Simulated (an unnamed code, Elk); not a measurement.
# Bonding as seen by X-rays: MnAl2

The structure of MnAl2 used here is made up (a known structure type with other elements) and was relaxed beforehand with PBEsol. The aim is the Fourier transform of its all-electron density, F(hkl), set beside the sum over free spherical atoms that refinements use.

Method: DFT, PBE, all-electron APW+lo, Dirac cores, scalar-relativistic bands, static density, ferromagnetic start, in Elk 11.2.3 (patched build).

The structure was built from a prototype and need not be the compound's stable phase.

## Step 1: The starting structure

Symmetry: P4/mmm, No. 123, tetragonal system. Conventional cell: a = 2.705 Å, b = 2.705 Å, c = 6.086 Å, α = 90.00°, β = 90.00°, γ = 90.00°. Mn has 8 Al at 2.56 Å and 4 Mn at 2.71 Å nearest. Nearest to Al lie 4 Mn at 2.56 Å and 5 Al at 2.69 to 2.71 Å. Farther neighbours are not listed.

As a file:

```cif
data_structure
_symmetry_space_group_name_H-M 'P 1'
_symmetry_Int_Tables_number 1
_cell_length_a 2.7054
_cell_length_b 2.7054
_cell_length_c 6.0859
_cell_angle_alpha 90.000
_cell_angle_beta 90.000
_cell_angle_gamma 90.000
_cell_volume 44.54
loop_
_atom_site_label
_atom_site_type_symbol
_atom_site_fract_x
_atom_site_fract_y
_atom_site_fract_z
_atom_site_occupancy
Mn1 Mn 0.00000 0.00000 0.00000 1
Al2 Al 0.50000 0.50000 0.72062 1
Al3 Al 0.50000 0.50000 0.27938 1
```

## Step 2: Ground state and structure factors

An all-electron density is needed, since X-rays see the cores too. Task 0 finds the density and task 195 Fourier-transforms it; tshift is off so that phases refer to the origin typed.

Contents of elk.in:

```
tasks
  0
  195
  196

xctype
  20

spinpol
  .true.

rgkmax
  7.0

gmaxvr
  14.0

lmaxo
  7

lmaxapw
  8

swidth
  0.002

tshift
  .false.

ramdisk
  .false.

hmaxvr
  5.5

maxscl
  120

epspot
  1e-06

reducebf
  0.8

sppath
  './'

avec
  5.11240095541 0.00000000000 0.00000000000
  0.00000000000 5.11240095541 0.00000000000
  0.00000000000 0.00000000000 11.50076749479

atoms
  2
  'Mn.in'
  1
  -0.0000000000 0.0000000000 0.0000000000   0.000000 0.000000 -0.100000
  'Al.in'
  2
  0.5000000000 0.5000000000 0.7206194967   0.000000 0.000000 0.000000
  0.5000000000 0.5000000000 0.2793805033   0.000000 0.000000 0.000000

ngridk
  7 7 3
```

Started as:

```
$ OMP_NUM_THREADS=4 elk
```

Numbers of over 12 decimals in the logs are rounded to 6 here.

Output:

```text
┌─────────────────────────┐
│ Elk code version 11.2.3 │
└─────────────────────────┘

All units are atomic (Hartree, Bohr, etc.)

┌─────────────────────────────────────────────────┐
│ Ground-state run starting from atomic densities │
└─────────────────────────────────────────────────┘

Lattice vectors :
   5.112400955       0.000000000       0.000000000
   0.000000000       5.112400955       0.000000000
   0.000000000       0.000000000       11.50076749

Reciprocal lattice vectors :
   1.229008711       0.000000000       0.000000000
   0.000000000       1.229008711       0.000000000
   0.000000000       0.000000000      0.5463274786

Unit cell volume      :    300.5914603
Brillouin zone volume :   0.8252071206

Muffin-tin inner radius fraction :   0.1000000000E-01

Nuclei treated as point charges

Species : 1 (Mn)
 parameters loaded from : Mn.in
 name : manganese
 nuclear charge    :   -25.00000000
 electronic charge :    25.00000000
 atomic mass :    100145.9370
 muffin-tin radius :    2.400000000
 number of radial points in muffin-tin :    993
 inner part over the whole radius :   0.9953723401E-02
 number on inner part of muffin-tin    :    700
 approximate nuclear radius :   0.7074591925E-04
 number of mesh points to nuclear radius :    330
 atomic positions (lattice), magnetic fields (Cartesian) :
  1 :   0.00000000  0.00000000  0.00000000    0.00000000  0.00000000 -0.10000000

Species : 2 (Al)
 parameters loaded from : Al.in
 name : aluminium
 nuclear charge    :   -13.00000000
 electronic charge :    13.00000000
 atomic mass :    49184.33496
 muffin-tin radius :    2.200000000
 number of radial points in muffin-tin :    793
 inner part over the whole radius :   0.9821194981E-02
 number on inner part of muffin-tin    :    552
 approximate nuclear radius :   0.5839653600E-04
 number of mesh points to nuclear radius :    244
 atomic positions (lattice), magnetic fields (Cartesian) :
  1 :   0.50000000  0.50000000 -0.27938050    0.00000000  0.00000000  0.00000000
  2 :   0.50000000  0.50000000  0.27938050    0.00000000  0.00000000  0.00000000

Total number of atoms per unit cell :    3
Total muffin-tin volume :    147.1103120
 ratio of muffin-tin to unit cell volume :   0.4894028321

Spin treatment :
 spin-polarised
 global magnetic field (Cartesian) :    0.000000000       0.000000000       0.000000000
 collinear magnetisation in z-direction

Number of Bravais lattice symmetries :   16
Number of crystal symmetries         :   16
Crystal has inversion symmetry
Real symmetric eigensolver will be used

k-point grid :      7     7     3
k-point offset :    0.000000000       0.000000000       0.000000000
k-point set is reduced with full crystal symmetry group
Total number of k-points :       20

Muffin-tin radius times maximum |G+k| :    7.000000000
 using average radius
Maximum |G+k| for APW functions       :    3.088235294
Maximum (1/2)|G+k|²                   :    4.768598616
Maximum |G| for potential and density :    14.00000000
Constant for pseudocharge density :    8
 order of it for each species :   15  15
 order of it for pair densities of each species (exact exchange by exxq0 0: 16) :   11   9
Radial integration step length :    1

G-vector grid sizes :     24    24    54
Number of G-vectors :    13951

Maximum angular momentum used for
 APW functions            :    8
 outer part of muffin-tin :    7
 inner part of muffin-tin :    2

Total nuclear charge    :   -51.00000000
Total core charge       :    18.00000000
Total valence charge    :    33.00000000
Total excess charge     :    0.000000000
Total electronic charge :    51.00000000

Effective Wigner radius, rₛ :    1.120570756

Number of empty states         :     36
Total number of valence states :    106
Total number of core states    :     18

Third-order local-orbitals added for an l without core states : T
Total number of local-orbitals :     43

Exchange-correlation functional :     20     0     0
 Perdew-Burke-Ernzerhof, Phys. Rev. Lett. 77, 3865 (1996)
[...]
atom 2                    :  -0.3934348860E-01
 total in muffin-tins        :    1.909605445
 total moment                :    1.867513416

RMS change in Kohn-Sham potential (target) :    3.071961054     (  0.1000000000E-05)
Absolute change in total energy (target)   :    1.487245794     (  0.1000000000E-03)

[... loops 3 to 18 left out ...]

┌──────────────────┐
│ Loop number : 19 │
└──────────────────┘

Energies :
 Fermi                       :     0.268128
 sum of occupied eigenvalues :     -932.03729955158
 electron kinetic            :      1659.8683204686
 core electron kinetic       :      1415.8689369854
 Coulomb                     :     -3214.5327039105
 Coulomb potential           :     -2475.8349882365
 nuclear-nuclear             :     -253.19485846622
 electron-nuclear            :     -3455.0050030928
 Hartree                     :      493.66715764851
 Madelung                    :     -1976.6152097923
 xc potential                :     -115.98411036084
 xc effective B-field        :    -0.86509751022750E-01
 external B-field            :      0.000000
 exchange                    :     -87.476131874878
 correlation                 :     -2.173429
 electron entropic           :    -0.25750270304493E-03
 total energy                :     -1644.3142019063
 (external B-field energy excluded from total)

Density of states at Fermi energy :    16.53206765
 (states/Hartree/unit cell)

Estimated indirect band gap :   0.8354661857E-02
 from k-point 13 to k-point 19
Estimated direct band gap   :   0.1583876865E-01
 at k-point 20

Charges :
 core                        :    18.00000000
 valence                     :    33.00000000
 interstitial                :    4.238432671
 muffin-tins (core leakage)
  species : 1 (Mn)
[...]
species : 2 (Al)
[...]
total in muffin-tins        :    46.76156733
 total calculated charge     :    50.99877324
 total charge                :    51.00000000
 error                       :   0.1226760910E-02

Moments :
 interstitial                :  -0.4912739065E-01
 muffin-tins
  species : 1 (Mn)
[...]
species : 2 (Al)
[...]
total in muffin-tins        :    1.947827330
 total moment                :    1.898699939

RMS change in Kohn-Sham potential (target) :   0.6411356476E-06 (  0.1000000000E-05)
Absolute change in total energy (target)   :   0.6592013960E-05 (  0.1000000000E-03)

Convergence targets achieved

┌──────────────────┐
│ Loop number : 20 │
└──────────────────┘

Energies :
 Fermi                       :     0.268128
 sum of occupied eigenvalues :     -932.03729556739
 electron kinetic            :      1659.8683144997
 core electron kinetic       :      1415.8689417607
 Coulomb                     :     -3214.5326936363
 Coulomb potential           :     -2475.8350008018
 nuclear-nuclear             :     -253.19485846622
 electron-nuclear            :     -3455.0049700204
 Hartree                     :      493.66713485038
 Madelung                    :     -1976.6151932354
 xc potential                :     -115.98409431585
 xc effective B-field        :    -0.86507609848998E-01
 external B-field            :      0.000000
 exchange                    :     -87.476129512241
 correlation                 :     -2.173429
 electron entropic           :    -0.25751736867895E-03
 total energy                :     -1644.3141953942
 (external B-field energy excluded from total)

Density of states at Fermi energy :    16.53339068
 (states/Hartree/unit cell)

Estimated indirect band gap :   0.8353965311E-02
 from k-point 13 to k-point 19
Estimated direct band gap   :   0.1583968603E-01
 at k-point 20

Charges :
 core                        :    18.00000000
 valence                     :    33.00000000
 interstitial                :    4.238433431
 muffin-tins (core leakage)
  species : 1 (Mn)
   atom 1                    :    24.12026276     ( -0.2246775281E-06)
  species : 2 (Al)
   atom 1                    :    11.32065190     (  0.4787857351E-03)
   atom 2                    :    11.32065190     (  0.4787857351E-03)
 total in muffin-tins        :    46.76156657
 total calculated charge     :    50.99877324
 total charge                :    51.00000000
 error                       :   0.1226760137E-02

Moments :
 interstitial                :  -0.4911905008E-01
 muffin-tins
  species : 1 (Mn)
   atom 1                    :    2.052823181
  species : 2 (Al)
   atom 1                    :  -0.5250818280E-01
   atom 2                    :  -0.5250818280E-01
 total in muffin-tins        :    1.947806815
 total moment                :    1.898687765

┌──────────────────────────────┐
│ Self-consistent loop stopped │
└──────────────────────────────┘

Warning : core states of species 2 leak from the muffin-tin :   0.4787857351E-03

Wrote STATE.OUT
```

Wall time 48 s (4 threads of Arm Neoverse V1, shared host); peak memory 0.21 GiB.

SFACRHO.OUT:

```text

h k l indices transformed by vhmat matrix:
   1.000000000       0.000000000       0.000000000    
   0.000000000       1.000000000       0.000000000    
   0.000000000       0.000000000       1.000000000    

      h      k      l  multipl.   |H|            Re(F)            Im(F)           |F|

      0      0      0      1   0.0000000       50.999999      0.27157567E-16   50.999999    
      0      0     -1      2  0.54632748       19.236398      -0.0000000       19.236398    
      0      0     -2      2   1.0926550       2.0179395      0.78216459E-14   2.0179395    
      0     -1      0      4   1.2290087      0.74150070      0.57974426E-14  0.74150070    
      1      0     -1      8   1.3449670       22.224061      -0.0000000       22.224061    
      0      0     -3      2   1.6389824       25.975370     -0.83430890E-14   25.975370    
      1      0      2      8   1.6444930       32.999625      0.13036077E-13   32.999625    
     -1     -1      0      4   1.7380808       33.324221     -0.10648529E-13   33.324221    
     -1      1      1      8   1.8219217       13.422974     -0.10428861E-14   13.422974    
      1      0     -3      8   2.0485912       7.3231797      0.52144306E-14   7.3231797    
     -1     -1      2      8   2.0530026       1.0408553      0.62573168E-14   1.0408553    
      0      0      4      2   2.1853099       26.082241      0.93859751E-14   26.082241    
      1      1     -3      8   2.3889722       21.644714      0.20857723E-14   21.644714    
     -2      0      0      4   2.4580174       28.048159     -0.91787934E-14   28.048159    
      0     -1      4      8   2.5071980       3.2051984     -0.20857723E-14   3.2051984    
      2      0     -1      8   2.5179999       10.985132     -0.20857723E-14   10.985132    
      2      0     -2      8   2.6899339      0.39544678     -0.52144306E-14  0.39544678    
      0      0     -5      2   2.7316374       2.1426445      0.19293393E-13   2.1426445
```

Elk indexes on the primitive cell of elk.in and gives |H| = 4π sin θ/λ in inverse bohr. Below, one row stands for each form hkl of the conventional cell (m members, Friedel mates merged), F is for one primitive cell and the density is static (no thermal factor). Free-atom factors are Waasmaier and Kirfel's, and R is Σm||F|−|F'||/Σm|F|.

```
hkl  m  sin θ/λ (Å⁻¹)  abs F, DFT  neutral atoms   diff.
001  2          0.082      19.236         18.970  +0.266
002  2          0.164       2.018          2.017  +0.001
100  4          0.185       0.742          0.722  +0.019
101  8          0.202      22.224         22.290  -0.066
003  2          0.246      25.975         26.431  -0.455
102  8          0.247      33.000         33.305  -0.305
110  4          0.261      33.324         33.649  -0.325
111  8          0.274      13.423         13.604  -0.181
103  8          0.308       7.323          7.375  -0.052
112  8          0.309       1.041          1.040  +0.000
004  2          0.329      26.082         26.123  -0.041
113  8          0.359      21.645         21.682  -0.038
200  4          0.370      28.048         28.014  +0.034
104  8          0.377       3.205          3.238  -0.033
```

## Step 3: The magnetisation density

The same run holds the spin density, and task 196 transforms it. The order is that of the start, and no other was tried.

SFACMAG_1.OUT:

```text

h k l indices transformed by vhmat matrix:
   1.000000000       0.000000000       0.000000000    
   0.000000000       1.000000000       0.000000000    
   0.000000000       0.000000000       1.000000000    

      h      k      l  multipl.   |H|            Re(F)            Im(F)           |F|

      0      0      0      1   0.0000000       1.8986879      0.52702389E-18   1.8986879    
      0      0     -1      2  0.54632748       1.9870102     -0.19350426E-16   1.9870102    
      0      0     -2      2   1.0926550       1.6254287     -0.16040485E-16   1.6254287    
      0     -1      0      4   1.2290087       1.4916899     -0.26697118E-17   1.4916899    
      1      0     -1      8   1.3449670       1.3592064      0.81475479E-17   1.3592064    
      0      0     -3      2   1.6389824       1.0896380      0.10693657E-16   1.0896380    
      1      0      2      8   1.6444930       1.0984133     -0.94206022E-17   1.0984133    
     -1     -1      0      4   1.7380808       1.0715003     -0.21916337E-17   1.0715003    
     -1      1      1      8   1.8219217      0.97996968      0.50922174E-17  0.97996968    
      1      0     -3      8   2.0485912      0.79453248      0.76383261E-17  0.79453248    
     -1     -1      2      8   2.0530026      0.80955459      0.61106609E-17  0.80955459    
      0      0      4      2   2.1853099      0.69044206     -0.61106609E-17  0.69044206    
      1      1     -3      8   2.3889722      0.63522134     -0.69381462E-17  0.63522134    
     -2      0      0      4   2.4580174      0.47186169      0.52393906E-17  0.47186169    
      0     -1      4      8   2.5071980      0.54485900      0.19350426E-16  0.54485900    
      2      0     -1      8   2.5179999      0.46388714      0.50922174E-17  0.46388714
```

The total moment is 1.90 μB a cell; sphere moments: Mn1 +2.05, Al2 -0.05, Al3 -0.05 μB. Polarised neutrons measure spin and orbital magnetisation together; without spin-orbit coupling the run gives the spin part. With nearly all of the moment on one atom, abs F_M/F_M(0) is close to a form factor, set here beside ⟨j0⟩ of the free Mn2+ ion, taken for comparison since the valence isn't defined:

```
hkl  sin θ/λ (Å⁻¹)  abs F_M (μB)  F_M/F_M(0)   ⟨j0⟩
001          0.082         1.987       1.047  0.928
002          0.164         1.625       0.856  0.750
100          0.185         1.492       0.786  0.698
101          0.202         1.359       0.716  0.652
003          0.246         1.090       0.574  0.540
102          0.247         1.098       0.579  0.538
110          0.261         1.071       0.564  0.503
111          0.274         0.980       0.516  0.473
103          0.308         0.794       0.418  0.398
112          0.309         0.810       0.426  0.397
004          0.329         0.690       0.364  0.356
113          0.359         0.635       0.335  0.300
200          0.370         0.472       0.249  0.282
104          0.377         0.545       0.287  0.270
```

## Step 4: The highest occupied states alone

An energy window below the Fermi level keeps the highest occupied states, to see at which angles they scatter; shallow core shells can lie inside it and anion s states outside. No new self-consistency is needed.

elk.in: that of step 2 with these lines changed.

```diff
@@ -1,5 +1,3 @@
 tasks
-  0
   195
-  196
 
@@ -44,2 +42,5 @@
 
+wsfac
+  -0.283110 0.568130
+
 sppath
```

Started as:

```
$ OMP_NUM_THREADS=4 elk
```

Output:

```text
┌─────────────────────────────────┐
│ Elk code version 11.2.3 started │
└─────────────────────────────────┘

Info(readinput): the functional depends on the density's gradient
 muffin-tin radial points multiplied by    2.00000
 (not where nrmtscf is given)

┌────────────────────┐
│ Current task : 195 │
└────────────────────┘

Info(sfacrho): density structure factors written to SFACRHO.OUT

 Energy window :  -0.2831100000      0.5681300000

┌──────────────────┐
│ Elk code stopped │
└──────────────────┘
```

Run time: 3.8 s. Hardware: 4 threads; peak memory 0.16 GiB; 5.2 s of CPU time.

States within 15 eV below the Fermi level hold 13.00 electrons; any levels below the window count with the cores. Their amplitudes can exceed the total, where window and core parts have opposite phase:

```
hkl  sin θ/λ (Å⁻¹)  abs F, window  abs F, all
001          0.082          5.239      19.236
002          0.164          2.844       2.018
100          0.185          2.824       0.742
101          0.202          3.097      22.224
003          0.246          2.040      25.975
102          0.247          2.168      33.000
110          0.261          1.932      33.324
111          0.274          2.020      13.423
103          0.308          1.841       7.323
112          0.309          1.929       1.041
```

(Continued in part 2 of 2.)

[Logs are printed without paths, hosts, clocks, repeated set-up lines and the standing remarks that a program may print on its own settings, such as how far it seeks lower states.]

[Hosts, paths, dates, database ids (printed as entryN), source tags and the programs' standing remarks are cut or masked in the printed files.]
